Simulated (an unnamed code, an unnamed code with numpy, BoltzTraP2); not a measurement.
# KSrH3 (invented, perovskite type): band edges, effective masses and transport, part 3 of 3

Aim: where do the bands of KSrH3 (invented, perovskite type) have their extrema, how heavy are electrons and holes, and what Seebeck coefficient follows?

unnamed code; DFT PBE, scalar-relativistic, plane waves, PAW.

So far, gap on the ground-state mesh (eV): step 2 (a first look on a coarse mesh) 2.82; step 3 (relaxing the structure) 2.73; step 5 (tighter thresholds) 2.73; step 6 (bands over the whole zone) 2.73; step 7 (curvature at the band edges) 2.73.

## 8. Boltzmann transport at constant relaxation time

The bands are interpolated by star functions and summed on a fine mesh. With rigid bands and one relaxation time τ, the Seebeck coefficient is free of τ and the conductivities scale with it.

This step: DFT PBE, scalar-relativistic, plane waves, PAW (unnamed code with numpy post-processing).

Numbers from this step:

```yaml
hole_density_of_states_mass_at_300_k: 8.39 m_e, all valleys
electron_density_of_states_mass_at_300_k: 1.21 m_e, all valleys; rough where light
gap_used: 2.733 eV
```

Rigid bands, constant relaxation time; rows that the mesh does not resolve are left out; x, y and z agree. Transport, by row, the first 40 of 48 rows:

```csv
T (K),"doping (cm^-3, + holes)",mu - E_VBM (eV),S x (uV/K),sigma/tau x (1/(Ω m s)),kappa_e/tau x (W/(m K s)),S² sigma/tau x (W/(m K² s)),"R_H, B along z (cm³/C)",Lorenz number (1e-8 V²/K²),conductivity mass (m_e),minority/majority carriers,mean S with tau ~ 1/DOS (uV/K)
300,-1.00e21,3.013,-37.8,4.44e19,3.16e14,6.35e10,-0.00594,2.38,0.635,1.40e-51,-20
300,-3.00e20,2.86,-78.6,1.44e19,9.59e13,8.89e10,-0.0199,2.22,0.587,1.80e-48,-49.9
300,-1.00e20,2.787,-141.4,4.95e18,3.02e13,9.90e10,-0.0597,2.03,0.569,9.40e-47,-104
300,-3.00e19,2.738,-231,1.50e18,8.59e12,8.01e10,-0.199,1.91,0.563,2.10e-45,-187.8
300,-1.00e19,2.704,-321.3,5.02e17,2.80e12,5.18e10,-0.597,1.86,0.562,2.30e-44,-275.8
300,-3.00e18,2.671,-423.4,1.51e17,8.35e11,2.70e10,-1.99,1.85,0.561,2.70e-43,-377
300,-1.00e18,2.642,-517.6,5.02e16,2.78e11,1.35e10,-5.97,1.84,0.561,2.50e-42,-470.9
300,-1.00e17,2.582,-715.8,5.03e15,2.77e10,2.58e9,-59.7,1.84,0.561,2.50e-40,-669
300,1.00e17,0.2253,972.1,9.12e14,4.98e9,8.62e8,69,1.82,3.09,2.50e-40,918.6
300,1.00e18,0.1658,773.7,9.12e15,4.98e10,5.46e9,6.9,1.82,3.09,2.50e-42,720.2
300,3.00e18,0.1373,679.1,2.74e16,1.49e11,1.26e10,2.3,1.82,3.09,2.80e-43,625.6
300,1.00e19,0.1061,575.4,9.13e16,4.98e11,3.02e10,0.69,1.82,3.09,2.50e-44,522
300,3.00e19,0.0774,481,2.74e17,1.49e12,6.34e10,0.23,1.82,3.09,2.80e-45,427.9
300,1.00e20,0.0452,378.1,9.14e17,4.99e12,1.31e11,0.0687,1.82,3.08,2.40e-46,325.8
300,3.00e20,0.0139,286,2.75e18,1.51e13,2.25e11,0.0227,1.82,3.07,2.40e-47,236.1
300,1.00e21,-0.0268,190.1,9.22e18,5.04e13,3.33e11,0.00667,1.82,3.06,1.50e-48,149.5
600,-1.00e21,3.005,-73.6,4.37e19,5.82e14,2.37e11,-0.00594,2.22,0.644,1.00e-25,-41.6
600,-3.00e20,2.842,-139.5,1.41e19,1.71e14,2.74e11,-0.0199,2.03,0.601,7.80e-24,-98.4
600,-1.00e20,2.752,-219.6,4.80e18,5.50e13,2.31e11,-0.0597,1.91,0.587,1.30e-22,-173.3
600,-3.00e19,2.677,-317.7,1.45e18,1.62e13,1.46e11,-0.199,1.86,0.582,1.90e-21,-269
600,-1.00e19,2.617,-410.7,4.85e17,5.35e12,8.18e10,-0.597,1.84,0.581,1.80e-20,-361.2
600,-3.00e18,2.553,-513.8,1.46e17,1.60e12,3.85e10,-1.99,1.83,0.58,2.10e-19,-464.1
600,-1.00e18,2.496,-608.3,4.86e16,5.34e11,1.80e10,-5.97,1.83,0.58,1.90e-18,-558.5
600,-1.00e17,2.377,-806.7,4.86e15,5.34e10,3.16e9,-59.7,1.83,0.58,1.90e-16,-756.8
600,1.00e17,0.5054,1041,8.73e14,6.70e9,9.47e8,65.9,1.28,3.23,1.90e-16,1012
600,1.00e18,0.3863,842.9,8.73e15,6.70e10,6.20e9,6.59,1.28,3.23,1.90e-18,813.2
600,3.00e18,0.3295,748.2,2.62e16,2.01e11,1.47e10,2.2,1.28,3.23,2.10e-19,718.5
600,1.00e19,0.2672,644.5,8.73e16,6.70e11,3.63e10,0.659,1.28,3.23,1.90e-20,614.8
600,3.00e19,0.2102,549.8,2.62e17,2.01e12,7.92e10,0.22,1.28,3.23,2.10e-21,520.3
600,1.00e20,0.1472,446.2,8.72e17,6.70e12,1.74e11,0.0659,1.28,3.23,1.90e-22,417.1
600,3.00e20,0.0884,351.7,2.61e18,2.01e13,3.23e11,0.0219,1.28,3.24,2.00e-23,323.9
600,1.00e21,0.0191,248.6,8.64e18,6.69e13,5.34e11,0.00654,1.29,3.26,1.60e-24,224.8
900,-1.00e21,2.989,-104.5,4.26e19,7.80e14,4.65e11,-0.00596,2.04,0.662,5.80e-17,-62.9
900,-3.00e20,2.812,-183.9,1.36e19,2.34e14,4.60e11,-0.0199,1.91,0.621,1.90e-15,-136.1
900,-1.00e20,2.7,-269.9,4.63e18,7.67e13,3.37e11,-0.0598,1.84,0.609,2.40e-14,-219.2
900,-3.00e19,2.596,-370.5,1.40e18,2.28e13,1.92e11,-0.199,1.81,0.604,3.00e-13,-318.5
900,-1.00e19,2.508,-464.2,4.67e17,7.59e12,1.01e11,-0.598,1.8,0.603,2.80e-12,-411.9
900,-3.00e18,2.414,-567.6,1.40e17,2.27e12,4.52e10,-1.99,1.8,0.603,3.20e-11,-515.1
900,-1.00e18,2.329,-662.2,4.68e16,7.58e11,2.05e10,-5.98,1.8,0.602,2.90e-10,-609.7
900,-1.00e17,2.15,-860.6,4.68e15,7.58e10,3.46e9,-59.8,1.8,0.602,2.90e-8,-808
```

Mean of the diagonal. Seebeck coefficient against p-type doping:

```
p-type doping (cm^-3)  300 K (μV/K)  600 K (μV/K)  900 K (μV/K)
               1.0e17           972          1041          1068
               1.0e18           774           843           870
               3.0e18           679           748           775
               1.0e19           575           644           671
               3.0e19           481           550           577
               1.0e20           378           446           473
               3.0e20           286           352           378
               1.0e21           190           249           274
```

Density of states against energy, zero at the valence-band maximum; read off at these points:

```
energy (eV)  density of states (states/eV/cell)
      -1.40                                1.38
      -1.20                                1.73
      -1.00                               0.925
      -0.80                               0.551
      -0.60                                2.68
      -0.48                                10.1
      -0.40                                8.96
      -0.20                                6.79
       0.00                               0.711
       0.20                                   0
       0.40                                   0
       0.60                                   0
       0.80                                   0
       1.00                                   0
       1.20                                   0
       1.40                                   0
       1.60                                   0
       1.80                                   0
       2.00                                   0
       2.20                                   0
       2.40                                   0
       2.60                                   0
       2.80                               0.250
       3.00                               0.537
       3.20                               0.887
       3.40                                1.38
       3.52                                2.37
       3.60                                1.60
       3.80                                1.87
       4.00                                1.73
       4.16                                2.13
       4.20                                2.08
```

Settings: bands on 10×10×10 points, 416 star functions (5 a point), sums on 70×70×70; no shift of the gap.

The thermal density-of-states mass of electrons, 1.2 mₑ, agrees with 1.2 mₑ from the curvature and the valley count.

## 9. BoltzTraP2

A public code on the same bands checks the own sums.

This step: DFT PBE, scalar-relativistic, plane waves, PAW; rigid bands, constant relaxation time (BoltzTraP2 26.3.1).

Started as:

```console
$ btp2 -vv -n 4 interpolate -m 5 -e -0.12 -E 0.12 boltztrap.boltztrap
$ btp2 -vv -n 4 integrate interpolation.bt2 300:1000:300
```

Numbers of over 12 decimals in the logs are rounded to 6 here.

The program printed:

```text
[... loader messages cut ...]
INFO    │ successfully loaded a VASP calculation
INFO    │ Fermi energy: 0.106900
INFO    │ Number of independent second-order linear response tensors: 1
INFO    │ Nvalence (before BANDANA) = 22.0
INFO    │ BANDANA output
INFO    │ 8 -0.036972 0.056686 True
INFO    │ 9 0.032721 0.056686 True
INFO    │ 10 0.032721 0.056686 True
INFO    │ 11 0.157113 0.292391 True
INFO    │ 12 0.191644 0.292391 True
INFO    │ 13 0.191644 0.292391 True
INFO    │ Nvalence (after BANDANA chops off low and high lying bands) = 6.0
INFO    │ there are 56 irreducible k points in the input
INFO    │ 280 irreducible k points have been requested
INFO    │ 48 unique rotations
INFO    │ 13440 total k points in the sphere
INFO    │ 393 irreducible k points have been generated
INFO    │ the interpolation took 0.0236 s
INFO    │ about to save the results to <dir>
INFO    │ saving the results took 0.0188 s
INFO    │ successfully loaded a BT2 calculation
INFO    │ Fermi energy: 0.106900
INFO    │ sucessfully loaded interpolation.bt2
INFO    │ rebuilding the bands took 0.0869 s
INFO    │ computing the DOS took 0.0402 s
INFO    │ smoothing the DOS took 0.000445 s
INFO    │ Temperatures: [300. 600. 900.]
INFO    │ Fermi level from DFT: 0.106900
INFO    │ Refined Fermi level: 0.107065
INFO    │ Intrinsic chemical potential for each T: [0.10706514 0.10706514 0.10706514]
INFO    │ Chemical potentials: [-1.06321096e-02 -1.01575239e-02 -9.68293817e-03 -9.20835247e-03
INFO    │  ...
INFO    │ computing the FD moments took 0.107 s
INFO    │ trace output file: interpolation.trace
INFO    │ conductivity/seebeck output file: interpolation.condtens
INFO    │ Hall coefficient output file: interpolation.halltens
INFO    │ JSON output file: interpolation.btj
```

Elapsed: 2.6 s, on 4 threads of AMD EPYC 9R45, shared host; peak memory 0.46 GiB; 2.8 s of CPU time.

Resolved: 1.6 or more steps of the interpolation mesh to the thermal or Fermi wavevector, and some 400 points in the thermal shell; interpolated between the rows of .condtens and .halltens to the stated doping; x, y and z agree. Transport, by row:

| T (K) | doping (cm^-3, + holes) | mu - E_VBM (eV) | S x (uV/K) | sigma/tau x (1/(Ω m s)) | kappa_e/tau x (W/(m K s)) | R_H xyz, B along z (cm³/C) | resolved by the mesh |
| --- | --- | --- | --- | --- | --- | --- | --- |
| 300 | -1.00e21 | 3.013 | -35.2 | 4.40e19 | 3.23e14 | -0.00604 | no |
| 300 | -3.00e20 | 2.86 | -75.5 | 1.44e19 | 9.44e13 | -0.0199 | no |
| 300 | -1.00e20 | 2.786 | -138 | 4.89e18 | 3.10e13 | -0.0605 | no |
| 300 | -3.00e19 | 2.737 | -226.8 | 1.55e18 | 8.50e12 | -0.193 | no |
| 300 | -1.00e19 | 2.704 | -318.7 | 5.20e17 | 2.74e12 | -0.575 | no |
| 300 | -1.00e18 | 2.642 | -515.5 | 5.21e16 | 2.71e11 | -5.74 | no |
| 300 | 1.00e18 | 0.1663 | 773.4 | 9.02e15 | 5.00e10 | 6.79 | yes |
| 300 | 1.00e19 | 0.1066 | 575.2 | 9.03e16 | 5.03e11 | 0.678 | yes |
| 300 | 3.00e19 | 0.0779 | 480.9 | 2.71e17 | 1.51e12 | 0.226 | yes |
| 300 | 1.00e20 | 0.0457 | 378.2 | 9.05e17 | 5.04e12 | 0.0675 | yes |
| 300 | 3.00e20 | 0.0143 | 286.3 | 2.73e18 | 1.51e13 | 0.0223 | yes |
| 300 | 1.00e21 | -0.0267 | 190.9 | 9.18e18 | 5.04e13 | 0.00661 | yes |
| 600 | -1.00e21 | 3.005 | -73.3 | 4.38e19 | 5.82e14 | -0.00595 | yes |
| 600 | -3.00e20 | 2.842 | -139.7 | 1.40e19 | 1.72e14 | -0.02 | no |
| 600 | -1.00e20 | 2.752 | -218.5 | 4.78e18 | 5.55e13 | -0.06 | yes |
| 600 | -3.00e19 | 2.677 | -315.9 | 1.45e18 | 1.64e13 | -0.199 | yes |
| 600 | -1.00e19 | 2.616 | -408.7 | 4.87e17 | 5.41e12 | -0.595 | yes |
| 600 | -1.00e18 | 2.496 | -606.3 | 4.88e16 | 5.39e11 | -5.95 | yes |
| 600 | 1.00e18 | 0.3866 | 842.9 | 8.71e15 | 6.67e10 | 6.55 | yes |
| 600 | 1.00e19 | 0.2674 | 644.6 | 8.71e16 | 6.68e11 | 0.655 | yes |
| 600 | 3.00e19 | 0.2104 | 549.9 | 2.61e17 | 2.01e12 | 0.218 | yes |
| 600 | 1.00e20 | 0.1475 | 446.3 | 8.71e17 | 6.68e12 | 0.0654 | yes |
| 600 | 3.00e20 | 0.0886 | 351.8 | 2.61e18 | 2.00e13 | 0.0218 | yes |
| 600 | 1.00e21 | 0.0192 | 248.6 | 8.63e18 | 6.67e13 | 0.00651 | yes |
| 900 | -1.00e21 | 2.989 | -104.4 | 4.26e19 | 7.80e14 | -0.00597 | yes |
| 900 | -3.00e20 | 2.812 | -184 | 1.36e19 | 2.34e14 | -0.02 | yes |
| 900 | -1.00e20 | 2.699 | -269.6 | 4.62e18 | 7.71e13 | -0.06 | yes |
| 900 | -3.00e19 | 2.596 | -369.8 | 1.40e18 | 2.30e13 | -0.2 | yes |
| 900 | -1.00e19 | 2.508 | -463.5 | 4.67e17 | 7.64e12 | -0.599 | yes |
| 900 | -1.00e18 | 2.328 | -661.4 | 4.68e16 | 7.62e11 | -5.99 | yes |
| 900 | 1.00e18 | 0.6249 | 869.6 | 7.86e15 | 6.82e10 | 6.96 | yes |
| 900 | 1.00e19 | 0.4462 | 671.3 | 7.86e16 | 6.85e11 | 0.696 | yes |
| 900 | 3.00e19 | 0.3608 | 576.6 | 2.36e17 | 2.06e12 | 0.232 | yes |
| 900 | 1.00e20 | 0.2668 | 472.8 | 7.84e17 | 6.85e12 | 0.0696 | yes |
| 900 | 3.00e20 | 0.1798 | 378 | 2.34e18 | 2.05e13 | 0.0232 | yes |
| 900 | 1.00e21 | 0.0802 | 273.7 | 7.72e18 | 6.84e13 | 0.00701 | yes |

Where its mesh resolves the carriers it lies within 2 µV/K of the own sums, in the mean over directions.

## 10. Results

| Property | Result |
| --- | --- |
| gap | 2.733 eV, indirect |
| valence-band maximum | R |
| conduction-band minimum | M |
| electron masses (mₑ) | 0.448, 0.448, 0.938 |
| electron valleys | 3 |
| hole masses along [100], from the top branch down (mₑ) | 8.22, 8.22, 0.451 |
| hole masses along [111], from the top branch down (mₑ) | 3.04, 3.04, 0.554 |
| Seebeck coefficient at 300 K, n-type 1e19 cm⁻³ (x, y, z) | -321, -321, -321 µV/K |
| Seebeck coefficient at 300 K, p-type 1e19 cm⁻³ (x, y, z) | 575, 575, 575 µV/K |

What this shows: KSrH3 (invented, perovskite type) has an indirect gap of 2.73 eV at this level, from R to M, with conductivity masses of 0.54 mₑ (from the curvature) for electrons and 3.1 mₑ (thermal average) for holes. The conduction valley is anisotropic: its heaviest mass is 2.1 times its lightest. The valence top is 3-fold degenerate, so holes have several branches whose masses depend on direction. Spin–orbit coupling, left out here, would split a branch off, which lowers the hole density of states and the p-type Seebeck coefficient. At 1e20 cm⁻³ and 300 K the power factor over τ is larger for holes, by a factor of 1.3; equal relaxation times are assumed, which favours heavy bands. BoltzTraP2 and the finer own interpolation differ by 0 µV/K in the median over 29 shared points, 2 at most. Between 1e17 and 1e18 cm⁻³ the Seebeck coefficient of holes falls by 198 µV/K, the (k/e) ln 10 = 198 µV/K a decade of a non-degenerate gas. Semilocal functionals usually give gaps that are too small, and light masses that are too light along with them. Spin–orbit coupling is left out, which can shift and split bands of the heavier elements. The structure was built on a prototype and is not known to exist; its stability against other structures was not tested. A zone-centre mode is imaginary: this structure is unstable and would distort.

[Launcher and loader lines and one remark on files are left out of these logs.]

[Logs are printed without paths, hosts, clocks, repeated set-up lines and the standing remarks that a program may print on its own settings, such as how far it seeks lower states.]

[Hosts, paths, dates, database ids (printed as entryN), source tags and the programs' standing remarks are cut or masked in the printed files.]
